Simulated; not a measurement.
# A breaking trace: (CH2)4 chain with thiolate ends, between Au (111) faces with adatoms

When does the contact break, and what does it conduct before?

Calculated with an electronic-structure code; DFT PBE, plane waves, PAW; relaxation of a junction, electrodes held but for their tips, in the first sound run; inputs show where later runs differ.

Report form: the programs' logs are mostly left out.

**1. Starting point**

The cell holds 61 atoms: 47 Au, 2 S, 4 C and 8 H. Cell: a = 8.825 Å, b = 8.825 Å, c = 22.679 Å, α = 90.0°, β = 90.0°, γ = 60.0°. Regions: lower lead, 28 atoms (28 Au); bridge, 14 atoms (2 S, 4 C and 8 H); upper lead, 19 atoms (19 Au). The structure is stacked along c, and the current runs across the ab planes.

**2. Relaxing the junction, displacement -1.2 Å**

The bridge and the electrodes' tips relax, while 45 atoms stay at the lead's spacing, so that the ends still repeat as a lead. The trace starts at a displacement of -1.2 Å from the geometry as built.

input.yaml reads:

```yaml
crystal:
  lattice:
    - [8.8246926292, 0.0, 0.0]
    - [4.4123463146, 7.6424079975, 0.0]
    - [0.0, 0.0, 22.6791582704]
  atoms:
    - { symbol: Au, position: [0.833333333, 0.833333333, 0.0] }
    - { symbol: Au, position: [0.833333333, 0.166666667, 0.0] }
    - { symbol: Au, position: [0.833333333, 0.5, 0.0] }
    - { symbol: Au, position: [0.166666667, 0.833333333, 0.0] }
    - { symbol: Au, position: [0.166666667, 0.166666667, 0.0] }
    - { symbol: Au, position: [0.166666667, 0.5, 0.0] }
    - { symbol: Au, position: [0.5, 0.833333333, 0.0] }
    - { symbol: Au, position: [0.5, 0.166666667, 0.0] }
[... 49 atom lines left out ...]
    - { symbol: Au, position: [0.722222222, 0.055555556, 0.894097607] }
    - { symbol: Au, position: [0.055555556, 0.388888889, 0.894097607] }
    - { symbol: Au, position: [0.055555556, 0.722222222, 0.894097607] }
    - { symbol: Au, position: [0.055555556, 0.055555556, 0.894097607] }
kpoints:
  mp_grid: { grid: [2, 2, 1] }
scf:
  occupations: { method: fermi_dirac, width: 0.1 }
hamiltonian:
  xc: pbe
relax:
  constraints:
    - { sites: [0, 1, 2, 3, 4, 5, 6, 7, 8, 9, 10, 11, 12, 13, 14, 15, 16, 17, 18, 19, 20, 21, 22, 23, 24, 25, 26, 43, 44, 45, 46, 47, 48, 49, 50, 51, 52, 53, 54, 55, 56, 57, 58, 59, 60] }
  f_tol: 0.05
  max_steps: 45
```

Run with:

```console
$ dft run input.yaml --threads 16 --pin off --max-ram 61440MiB --backend cuda --events-out ev --progress --plain --runs-dir out --max-vram 78GiB
```

The job ended after 24 s (1 × NVIDIA GB200 with 16 threads of Arm Neoverse V2, shared host; peak memory 1.7 GiB).

This run has no spin polarisation although its electron count is odd.

Relaxation path:

| step | energy less that of the first step (eV) | largest force component (eV/Å) |
| --- | --- | --- |
| 1 | 0.0000 | 4.5467 |
| 2 | -1.4093 | 2.9166 |
| 3 | -1.9470 | 1.3137 |
| 4 | -2.1258 | 0.6512 |
| 5 | -2.2570 | 0.1939 |
| 6 | -2.3554 | 0.1567 |
| 7 | -2.4476 | 0.0993 |
| 8 | -2.5302 | 0.1077 |
| 9 | -2.6048 | 0.3022 |
| 10 | -2.6625 | 0.2420 |
| 11 | -2.7177 | 0.0912 |
| 12 | -2.7428 | 0.1004 |
| 13 | -2.7507 | 0.0601 |
| 14 | -2.7523 | 0.0519 |
| 15 | -2.7534 | 0.0140 |

The atoms that moved most (Å):

| atom | dx | dy | dz | length |
| --- | --- | --- | --- | --- |
| S34 | -1.589 | 0.041 | 0.432 | 1.647 |
| H41 | -1.516 | 0.187 | 0.435 | 1.588 |
| H42 | -1.444 | 0.155 | 0.639 | 1.586 |
| C33 | -1.476 | 0.201 | 0.505 | 1.573 |
| H37 | -1.337 | 0.183 | 0.775 | 1.556 |
| H39 | -1.423 | 0.397 | 0.363 | 1.521 |
| C32 | -1.340 | 0.342 | 0.469 | 1.461 |
| C31 | -1.229 | 0.233 | 0.637 | 1.403 |

This step gave:

```yaml
energy_at_zero_smearing: -620946.4046 eV
```

The largest force component on a free atom ends at 0.014 eV/Å, under the limit of 0.05. 

**3. Transmission between the leads, displacement -1.2 Å**

This step: DFT PBE, plane waves, PAW; transmission of a junction between electrodes.

The cell is now read as a scatterer between two semi-infinite leads, named by two sites one period apart. The scattering states in its self-consistent potential are matched to the leads' states at each energy. A mesh across the current samples the surface zone of the faces.

input.yaml: that of step 2 with these lines changed.

```diff
@@ -33,18 +33,18 @@
     - { symbol: Au, position: [0.722222222, 0.722222222, 0.211804785] }
-    - { symbol: Au, position: [0.5, 0.5, 0.292656671] }
-    - { symbol: S, position: [0.583803433, 0.563111426, 0.382369783] }
-    - { symbol: C, position: [0.43934202, 0.522130042, 0.410514317] }
-    - { symbol: C, position: [0.46510299, 0.547825771, 0.475556605] }
-    - { symbol: C, position: [0.339501764, 0.518571328, 0.514290935] }
-    - { symbol: C, position: [0.352565787, 0.550131374, 0.579879688] }
-    - { symbol: S, position: [0.55610274, 0.383474409, 0.61261721] }
[... 22 atom lines left out ...]
+    - { symbol: H, position: [0.0611374876, 0.5734068964, 0.6228151704] }
+    - { symbol: H, position: [0.1669419974, 0.698646178, 0.6150735486] }
+    - { symbol: Au, position: [0.4974718177, 0.5024426447, 0.6934053784] }
     - { symbol: Au, position: [0.277777778, 0.277777778, 0.788195215] }
@@ -68,3 +68,3 @@
 kpoints:
-  mp_grid: { grid: [2, 2, 1] }
+  mp_grid: { grid: [4, 4, 1] }
 scf:
@@ -73,6 +73,10 @@
   xc: pbe
-relax:
-  constraints:
-    - { sites: [0, 1, 2, 3, 4, 5, 6, 7, 8, 9, 10, 11, 12, 13, 14, 15, 16, 17, 18, 19, 20, 21, 22, 23, 24, 25, 26, 43, 44, 45, 46, 47, 48, 49, 50, 51, 52, 53, 54, 55, 56, 57, 58, 59, 60] }
-  f_tol: 0.05
-  max_steps: 45
+output:
+  transmission:
+    leads: [[52, 8]]
+    e_range: [-0.42, 0.42]
+    de: 0.035
+    kmesh: [4, 4]
+  write_potential: true
+  write_density: true
+  volumetric_format: npy
```

Wall time 2.2 min (1 × NVIDIA GB200 with 16 threads); peak memory 9.3 GiB.

Numbers from this step:

| Quantity | Value |
| --- | --- |
| energy at zero smearing | -620948.2886 eV |
| transmission at the energy nearest the Fermi level, one spin | 0.002865 |
| step of the lead's Hamiltonian | 35.7 meV |
| conductance of the junction | 0.002732 G₀ |
| conductance of the bulk lead, a 3×3 cell, mean over the mesh | 7.642 G₀ |
| channels of the bulk lead, one spin, mean over the mesh | 7.438 |

Table of transmission, one spin by energy, zero at the Fermi level:

| energy (eV) | transmission, one spin |
| --- | --- |
| -0.420 | 0.0797 |
| -0.385 | 0.0686 |
| -0.350 | 0.051 |
| -0.315 | 0.0337 |
| -0.245 | 0.0142 |
| -0.210 | 0.0100 |
| -0.175 | 0.00735 |
| -0.140 | 0.00583 |
| -0.105 | 0.00653 |
| -0.070 | 0.00370 |
| -0.035 | 0.00299 |
| 0.000 | 0.00286 |
| 0.035 | 0.00255 |
| 0.070 | 0.00191 |
| 0.105 | 0.00168 |
| 0.140 | 0.00150 |
| 0.175 | 0.00135 |
| 0.210 | 0.00122 |
| 0.245 | 0.00108 |
| 0.315 | 0.00111 |
| 0.350 | 0.00150 |
| 0.385 | 0.00181 |
| 0.420 | 0.00334 |

Table of open channels of the lead, one spin by energy, zero at the Fermi level:

| energy (eV) | open channels of the lead, one spin |
| --- | --- |
| -0.420 | 5.81 |
| -0.385 | 6.56 |
| -0.350 | 6.56 |
| -0.315 | 6.56 |
| -0.245 | 7.69 |
| -0.210 | 7.69 |
| -0.175 | 7.69 |
| -0.140 | 7.69 |
| -0.105 | 7.69 |
| -0.070 | 7.69 |
| -0.035 | 7.69 |
| 0.000 | 7.44 |
| 0.035 | 7.44 |
| 0.070 | 7.69 |
| 0.105 | 7.69 |
| 0.140 | 7.69 |
| 0.175 | 7.69 |
| 0.210 | 7.69 |
| 0.245 | 7.69 |
| 0.315 | 7.31 |
| 0.350 | 7.06 |
| 0.385 | 7.31 |
| 0.420 | 7.31 |

Table of planar mean of the electrostatic potential energy, less the Fermi level by z:

z (Å), planar mean of the electrostatic potential energy, less the Fermi level (eV) and a bar from the least value:
```
      0.0      -16.2 
      0.5      -10.3 ########
      1.0        0.0 #######################
      1.5       -1.4 #####################
      2.0      -12.5 #####
      2.5      -15.9 
      3.0       -8.3 ###########
      3.5        0.5 ########################
      4.0       -3.1 ###################
      4.5      -13.9 ###
      5.0      -15.0 ##
      5.5       -5.3 ################
      6.0        2.5 ###########################
      6.5        3.0 ############################
      7.0        2.9 ###########################
      7.5        3.6 ############################
      8.0        4.7 ##############################
      8.5        4.5 ##############################
      9.0        3.5 ############################
      9.5        2.5 ###########################
     10.0        3.2 ############################
     10.5        4.5 ##############################
     11.0        4.1 #############################
     11.5        2.7 ###########################
     12.0        2.5 ###########################
     12.5        4.0 #############################
     13.0        4.5 ##############################
     13.5        3.3 ############################
     14.0        2.2 ##########################
     14.5        3.0 ###########################
     15.0        3.3 ############################
     15.5        2.8 ###########################
     16.0        2.8 ###########################
     16.5        3.0 ############################
     17.0       -1.1 ######################
     17.5      -12.6 #####
     18.0      -15.7 #
     18.5       -7.2 #############
     19.0        0.9 ########################
     19.5       -3.9 ##################
     20.0      -14.5 ##
     20.5      -15.0 ##
     21.0       -5.1 ################
     21.5        0.7 ########################
     22.0       -6.1 ##############
     22.5      -15.4 #
```

By hand: the program gives 3.1389 × 10^11 S/m² over the cell's cross-section of 67.44 Å² = 6.744 × 10^-19 m², so one cell conducts 2.117 × 10^-7 S. Divided by G0 = 2e²/h = 7.748 × 10^-5 S this is 0.00273 G0, a resistance of 4724 kΩ.

The conductance is 0.00273 G₀. This chain holds gauche bonds, so it is not the stretched conformer. The lead's Hamiltonian steps by 35.7 meV, which the program calls too much for a lead. The largest term of the program's error estimate is 90 %, from the steps of its leads' Hamiltonians or their offsets.

**4. Relaxing the junction, displacement -0.6 Å**

This step: DFT PBE, plane waves, PAW; relaxation of a junction, electrodes held but for their tips.

The electrodes are moved to a displacement of -0.6 Å, starting from the last relaxed geometry, with the added length put in thirds behind each tip atom and into one gap between the tips; the free atoms then relax.

The cell differs from the one that the last finished run ended in (c 22.679 → 23.279 Å).

input.yaml reads:

```yaml
crystal:
  lattice:
    - [8.8246926292, 0.0, 0.0]
    - [4.4123463146, 7.6424079975, 0.0]
    - [0.0, 0.0, 23.2791582704]
  atoms:
    - { symbol: Au, position: [0.833333333, 0.833333333, 0.0] }
    - { symbol: Au, position: [0.833333333, 0.166666667, 0.0] }
    - { symbol: Au, position: [0.833333333, 0.5, 0.0] }
    - { symbol: Au, position: [0.166666667, 0.833333333, 0.0] }
    - { symbol: Au, position: [0.166666667, 0.166666667, 0.0] }
    - { symbol: Au, position: [0.166666667, 0.5, 0.0] }
    - { symbol: Au, position: [0.5, 0.833333333, 0.0] }
    - { symbol: Au, position: [0.5, 0.166666667, 0.0] }
[... 49 atom lines left out ...]
    - { symbol: Au, position: [0.722222222, 0.055555556, 0.896827149] }
    - { symbol: Au, position: [0.055555556, 0.388888889, 0.896827149] }
    - { symbol: Au, position: [0.055555556, 0.722222222, 0.896827149] }
    - { symbol: Au, position: [0.055555556, 0.055555556, 0.896827149] }
kpoints:
  mp_grid: { grid: [2, 2, 1] }
scf:
  occupations: { method: fermi_dirac, width: 0.1 }
hamiltonian:
  xc: pbe
relax:
  constraints:
    - { sites: [0, 1, 2, 3, 4, 5, 6, 7, 8, 9, 10, 11, 12, 13, 14, 15, 16, 17, 18, 19, 20, 21, 22, 23, 24, 25, 26, 43, 44, 45, 46, 47, 48, 49, 50, 51, 52, 53, 54, 55, 56, 57, 58, 59, 60] }
  f_tol: 0.05
  max_steps: 45
```

Wall time 15 s (1 × NVIDIA GB200 with 16 threads); peak memory 1.7 GiB.

Relaxation path:

| step | energy less that of the first step (eV) | largest force component (eV/Å) |
| --- | --- | --- |
| 1 | 0.0000 | 2.4380 |
| 2 | -0.3640 | 1.1390 |
| 3 | -0.5027 | 0.4235 |
| 4 | -0.5444 | 0.1873 |
| 5 | -0.5711 | 0.1332 |
| 6 | -0.5819 | 0.1250 |
| 7 | -0.5871 | 0.0508 |
| 8 | -0.5893 | 0.0621 |
| 9 | -0.5909 | 0.0856 |
| 10 | -0.5925 | 0.0435 |
| 11 | -0.5925 | 0.0436 |
| 12 | -0.5939 | 0.0391 |
| 13 | -0.5948 | 0.0369 |
| 14 | -0.5954 | 0.0290 |

The atoms that moved most (Å):

| atom | dx | dy | dz | length |
| --- | --- | --- | --- | --- |
| S34 | 0.802 | 0.368 | -0.457 | 0.994 |
| H42 | 0.696 | 0.357 | -0.356 | 0.859 |
| H41 | 0.758 | 0.334 | -0.103 | 0.835 |
| C33 | 0.666 | 0.347 | -0.260 | 0.795 |
| H38 | 0.275 | 0.356 | -0.554 | 0.714 |
| H37 | 0.411 | 0.407 | -0.418 | 0.713 |
| C31 | 0.315 | 0.321 | -0.402 | 0.603 |
| C32 | 0.428 | 0.318 | -0.219 | 0.576 |

By hand: the energy changes by -0.0905 eV over 0.60 Å, a mean force of -0.151 eV/Å × 1.602 = -0.24 nN, on the relaxations' thin mesh.

The largest force component on a free atom ends at 0.029 eV/Å, under the limit of 0.05. 

**5. Transmission, displacement -0.6 Å**

This step: DFT PBE, plane waves, PAW; transmission of a junction between electrodes.

The transmission is computed for this geometry in the same way.

input.yaml: that of step 4 with these lines changed.

```diff
@@ -33,18 +33,18 @@
     - { symbol: Au, position: [0.722222222, 0.722222222, 0.206345701] }
-    - { symbol: Au, position: [0.494264335, 0.509018924, 0.308299069] }
-    - { symbol: S, position: [0.513296311, 0.532305212, 0.404691079] }
-    - { symbol: C, position: [0.31290078, 0.548994419, 0.44316515] }
-    - { symbol: C, position: [0.310623312, 0.578318621, 0.507837874] }
-    - { symbol: C, position: [0.165215451, 0.563381691, 0.538363291] }
-    - { symbol: C, position: [0.172123109, 0.576407451, 0.603805951] }
-    - { symbol: S, position: [0.373374881, 0.388819666, 0.632584837] }
[... 22 atom lines left out ...]
+    - { symbol: H, position: [0.1251288529, 0.6171484854, 0.6195117384] }
+    - { symbol: H, position: [0.2225104045, 0.7453100874, 0.6011303857] }
+    - { symbol: Au, position: [0.50067316, 0.5029971046, 0.7010408983] }
     - { symbol: Au, position: [0.277777778, 0.277777778, 0.793654299] }
@@ -68,3 +68,3 @@
 kpoints:
-  mp_grid: { grid: [2, 2, 1] }
+  mp_grid: { grid: [4, 4, 1] }
 scf:
@@ -73,6 +73,10 @@
   xc: pbe
-relax:
-  constraints:
-    - { sites: [0, 1, 2, 3, 4, 5, 6, 7, 8, 9, 10, 11, 12, 13, 14, 15, 16, 17, 18, 19, 20, 21, 22, 23, 24, 25, 26, 43, 44, 45, 46, 47, 48, 49, 50, 51, 52, 53, 54, 55, 56, 57, 58, 59, 60] }
-  f_tol: 0.05
-  max_steps: 45
+output:
+  transmission:
+    leads: [[52, 8]]
+    e_range: [-0.42, 0.42]
+    de: 0.035
+    kmesh: [4, 4]
+  write_potential: true
+  write_density: true
+  volumetric_format: npy
```

The job ended after 2.2 min (1 × NVIDIA GB200 with 16 threads; peak memory 9.5 GiB; 18 min of CPU time).

This step gave:

```yaml
energy_at_zero_smearing: -620948.4225 eV
transmission_at_the_energy_nearest_the_fermi_level_one_spin: 0.004463
step_of_the_lead_s_hamiltonian: 36.8 meV
conductance_of_the_junction: 0.004609 G₀
conductance_of_the_bulk_lead_a_3x3_cell_mean_over_the_mesh: 7.640 G₀
```

The transmission, one spin by energy, zero at the Fermi level:

| energy (eV) | transmission, one spin |
| --- | --- |
| -0.420 | 0.101 |
| -0.385 | 0.138 |
| -0.350 | 0.126 |
| -0.315 | 0.0863 |
| -0.245 | 0.0332 |
| -0.210 | 0.0213 |
| -0.175 | 0.0144 |
| -0.140 | 0.0112 |
| -0.105 | 0.0148 |
| -0.070 | 0.00814 |
| -0.035 | 0.00475 |
| 0.000 | 0.00446 |
| 0.035 | 0.00376 |
| 0.070 | 0.00266 |
| 0.105 | 0.00228 |
| 0.140 | 0.00200 |
| 0.175 | 0.00176 |
| 0.210 | 0.00155 |
| 0.245 | 0.00134 |
| 0.315 | 0.00127 |
| 0.350 | 0.00164 |
| 0.385 | 0.00235 |
| 0.420 | 0.00597 |

The conductance is 0.00461 G₀. The conductance is 1.7 times that of the last run that gave one. This chain holds gauche bonds, so it is not the stretched conformer. The lead's Hamiltonian steps by 36.8 meV, which the program calls too much for a lead. The largest term of the program's error estimate is 84 %, from the steps of its leads' Hamiltonians or their offsets.

**6. Relaxing the junction, displacement 0 Å**

This step: DFT PBE, plane waves, PAW; relaxation of a junction, electrodes held but for their tips.

The electrodes are moved to a displacement of 0 Å, starting from the last relaxed geometry, with the added length put in thirds behind each tip atom and into one gap between the tips; the free atoms then relax.

The cell differs from the one that the last finished run ended in (c 23.279 → 23.879 Å).

input.yaml reads:

```yaml
crystal:
  lattice:
    - [8.8246926292, 0.0, 0.0]
    - [4.4123463146, 7.6424079975, 0.0]
    - [0.0, 0.0, 23.8791582704]
  atoms:
    - { symbol: Au, position: [0.833333333, 0.833333333, 0.0] }
    - { symbol: Au, position: [0.833333333, 0.166666667, 0.0] }
    - { symbol: Au, position: [0.833333333, 0.5, 0.0] }
    - { symbol: Au, position: [0.166666667, 0.833333333, 0.0] }
    - { symbol: Au, position: [0.166666667, 0.166666667, 0.0] }
    - { symbol: Au, position: [0.166666667, 0.5, 0.0] }
    - { symbol: Au, position: [0.5, 0.833333333, 0.0] }
    - { symbol: Au, position: [0.5, 0.166666667, 0.0] }
[... 49 atom lines left out ...]
    - { symbol: Au, position: [0.722222222, 0.055555556, 0.899419523] }
    - { symbol: Au, position: [0.055555556, 0.388888889, 0.899419523] }
    - { symbol: Au, position: [0.055555556, 0.722222222, 0.899419523] }
    - { symbol: Au, position: [0.055555556, 0.055555556, 0.899419523] }
kpoints:
  mp_grid: { grid: [2, 2, 1] }
scf:
  occupations: { method: fermi_dirac, width: 0.1 }
hamiltonian:
  xc: pbe
relax:
  constraints:
    - { sites: [0, 1, 2, 3, 4, 5, 6, 7, 8, 9, 10, 11, 12, 13, 14, 15, 16, 17, 18, 19, 20, 21, 22, 23, 24, 25, 26, 43, 44, 45, 46, 47, 48, 49, 50, 51, 52, 53, 54, 55, 56, 57, 58, 59, 60] }
  f_tol: 0.05
  max_steps: 45
```

Elapsed: 22 s, on 1 × NVIDIA GB200 with 16 threads; peak memory 1.6 GiB.

Relaxation path:

| step | energy less that of the first step (eV) | largest force component (eV/Å) |
| --- | --- | --- |
| 1 | 0.0000 | 2.5629 |
| 2 | -0.3798 | 1.2073 |
| 3 | -0.5040 | 0.3986 |
| 4 | -0.5383 | 0.2365 |
| 5 | -0.5566 | 0.1686 |
| 6 | -0.5644 | 0.1119 |
| 7 | -0.5667 | 0.0599 |
| 8 | -0.5679 | 0.0376 |
| 9 | -0.5691 | 0.0880 |
| 10 | -0.5701 | 0.0905 |
| 11 | -0.5712 | 0.0577 |
| 12 | -0.5738 | 0.0594 |
| 13 | -0.5749 | 0.0714 |
| 14 | -0.5759 | 0.0768 |
| 15 | -0.5768 | 0.0920 |
| 16 | -0.5780 | 0.0616 |
| 17 | -0.5791 | 0.0325 |
| 18 | -0.5799 | 0.0533 |
| 19 | -0.5803 | 0.0353 |
| 20 | -0.5807 | 0.0249 |

The atoms that moved most (Å):

| atom | dx | dy | dz | length |
| --- | --- | --- | --- | --- |
| H41 | 1.181 | 0.927 | -0.176 | 1.512 |
| H40 | 1.312 | 0.687 | -0.219 | 1.497 |
| H42 | 1.417 | 0.205 | -0.330 | 1.470 |
| H38 | 1.235 | -0.481 | -0.241 | 1.347 |
| C33 | 1.072 | 0.479 | -0.187 | 1.189 |
| C32 | 0.935 | 0.473 | -0.146 | 1.058 |
| H39 | 0.559 | 0.765 | -0.004 | 0.948 |
| H35 | 0.809 | 0.325 | 0.130 | 0.881 |

The largest force component on a free atom ends at 0.025 eV/Å, under the limit of 0.05. 

(Continued in part 2 of 3.)

[Logs are printed without paths, hosts, clocks, repeated set-up lines and the standing remarks that a program may print on its own settings, such as how far it seeks lower states.]

[Hosts, paths, dates, database ids (printed as entryN), source tags and the programs' standing remarks are cut or masked in the printed files.]
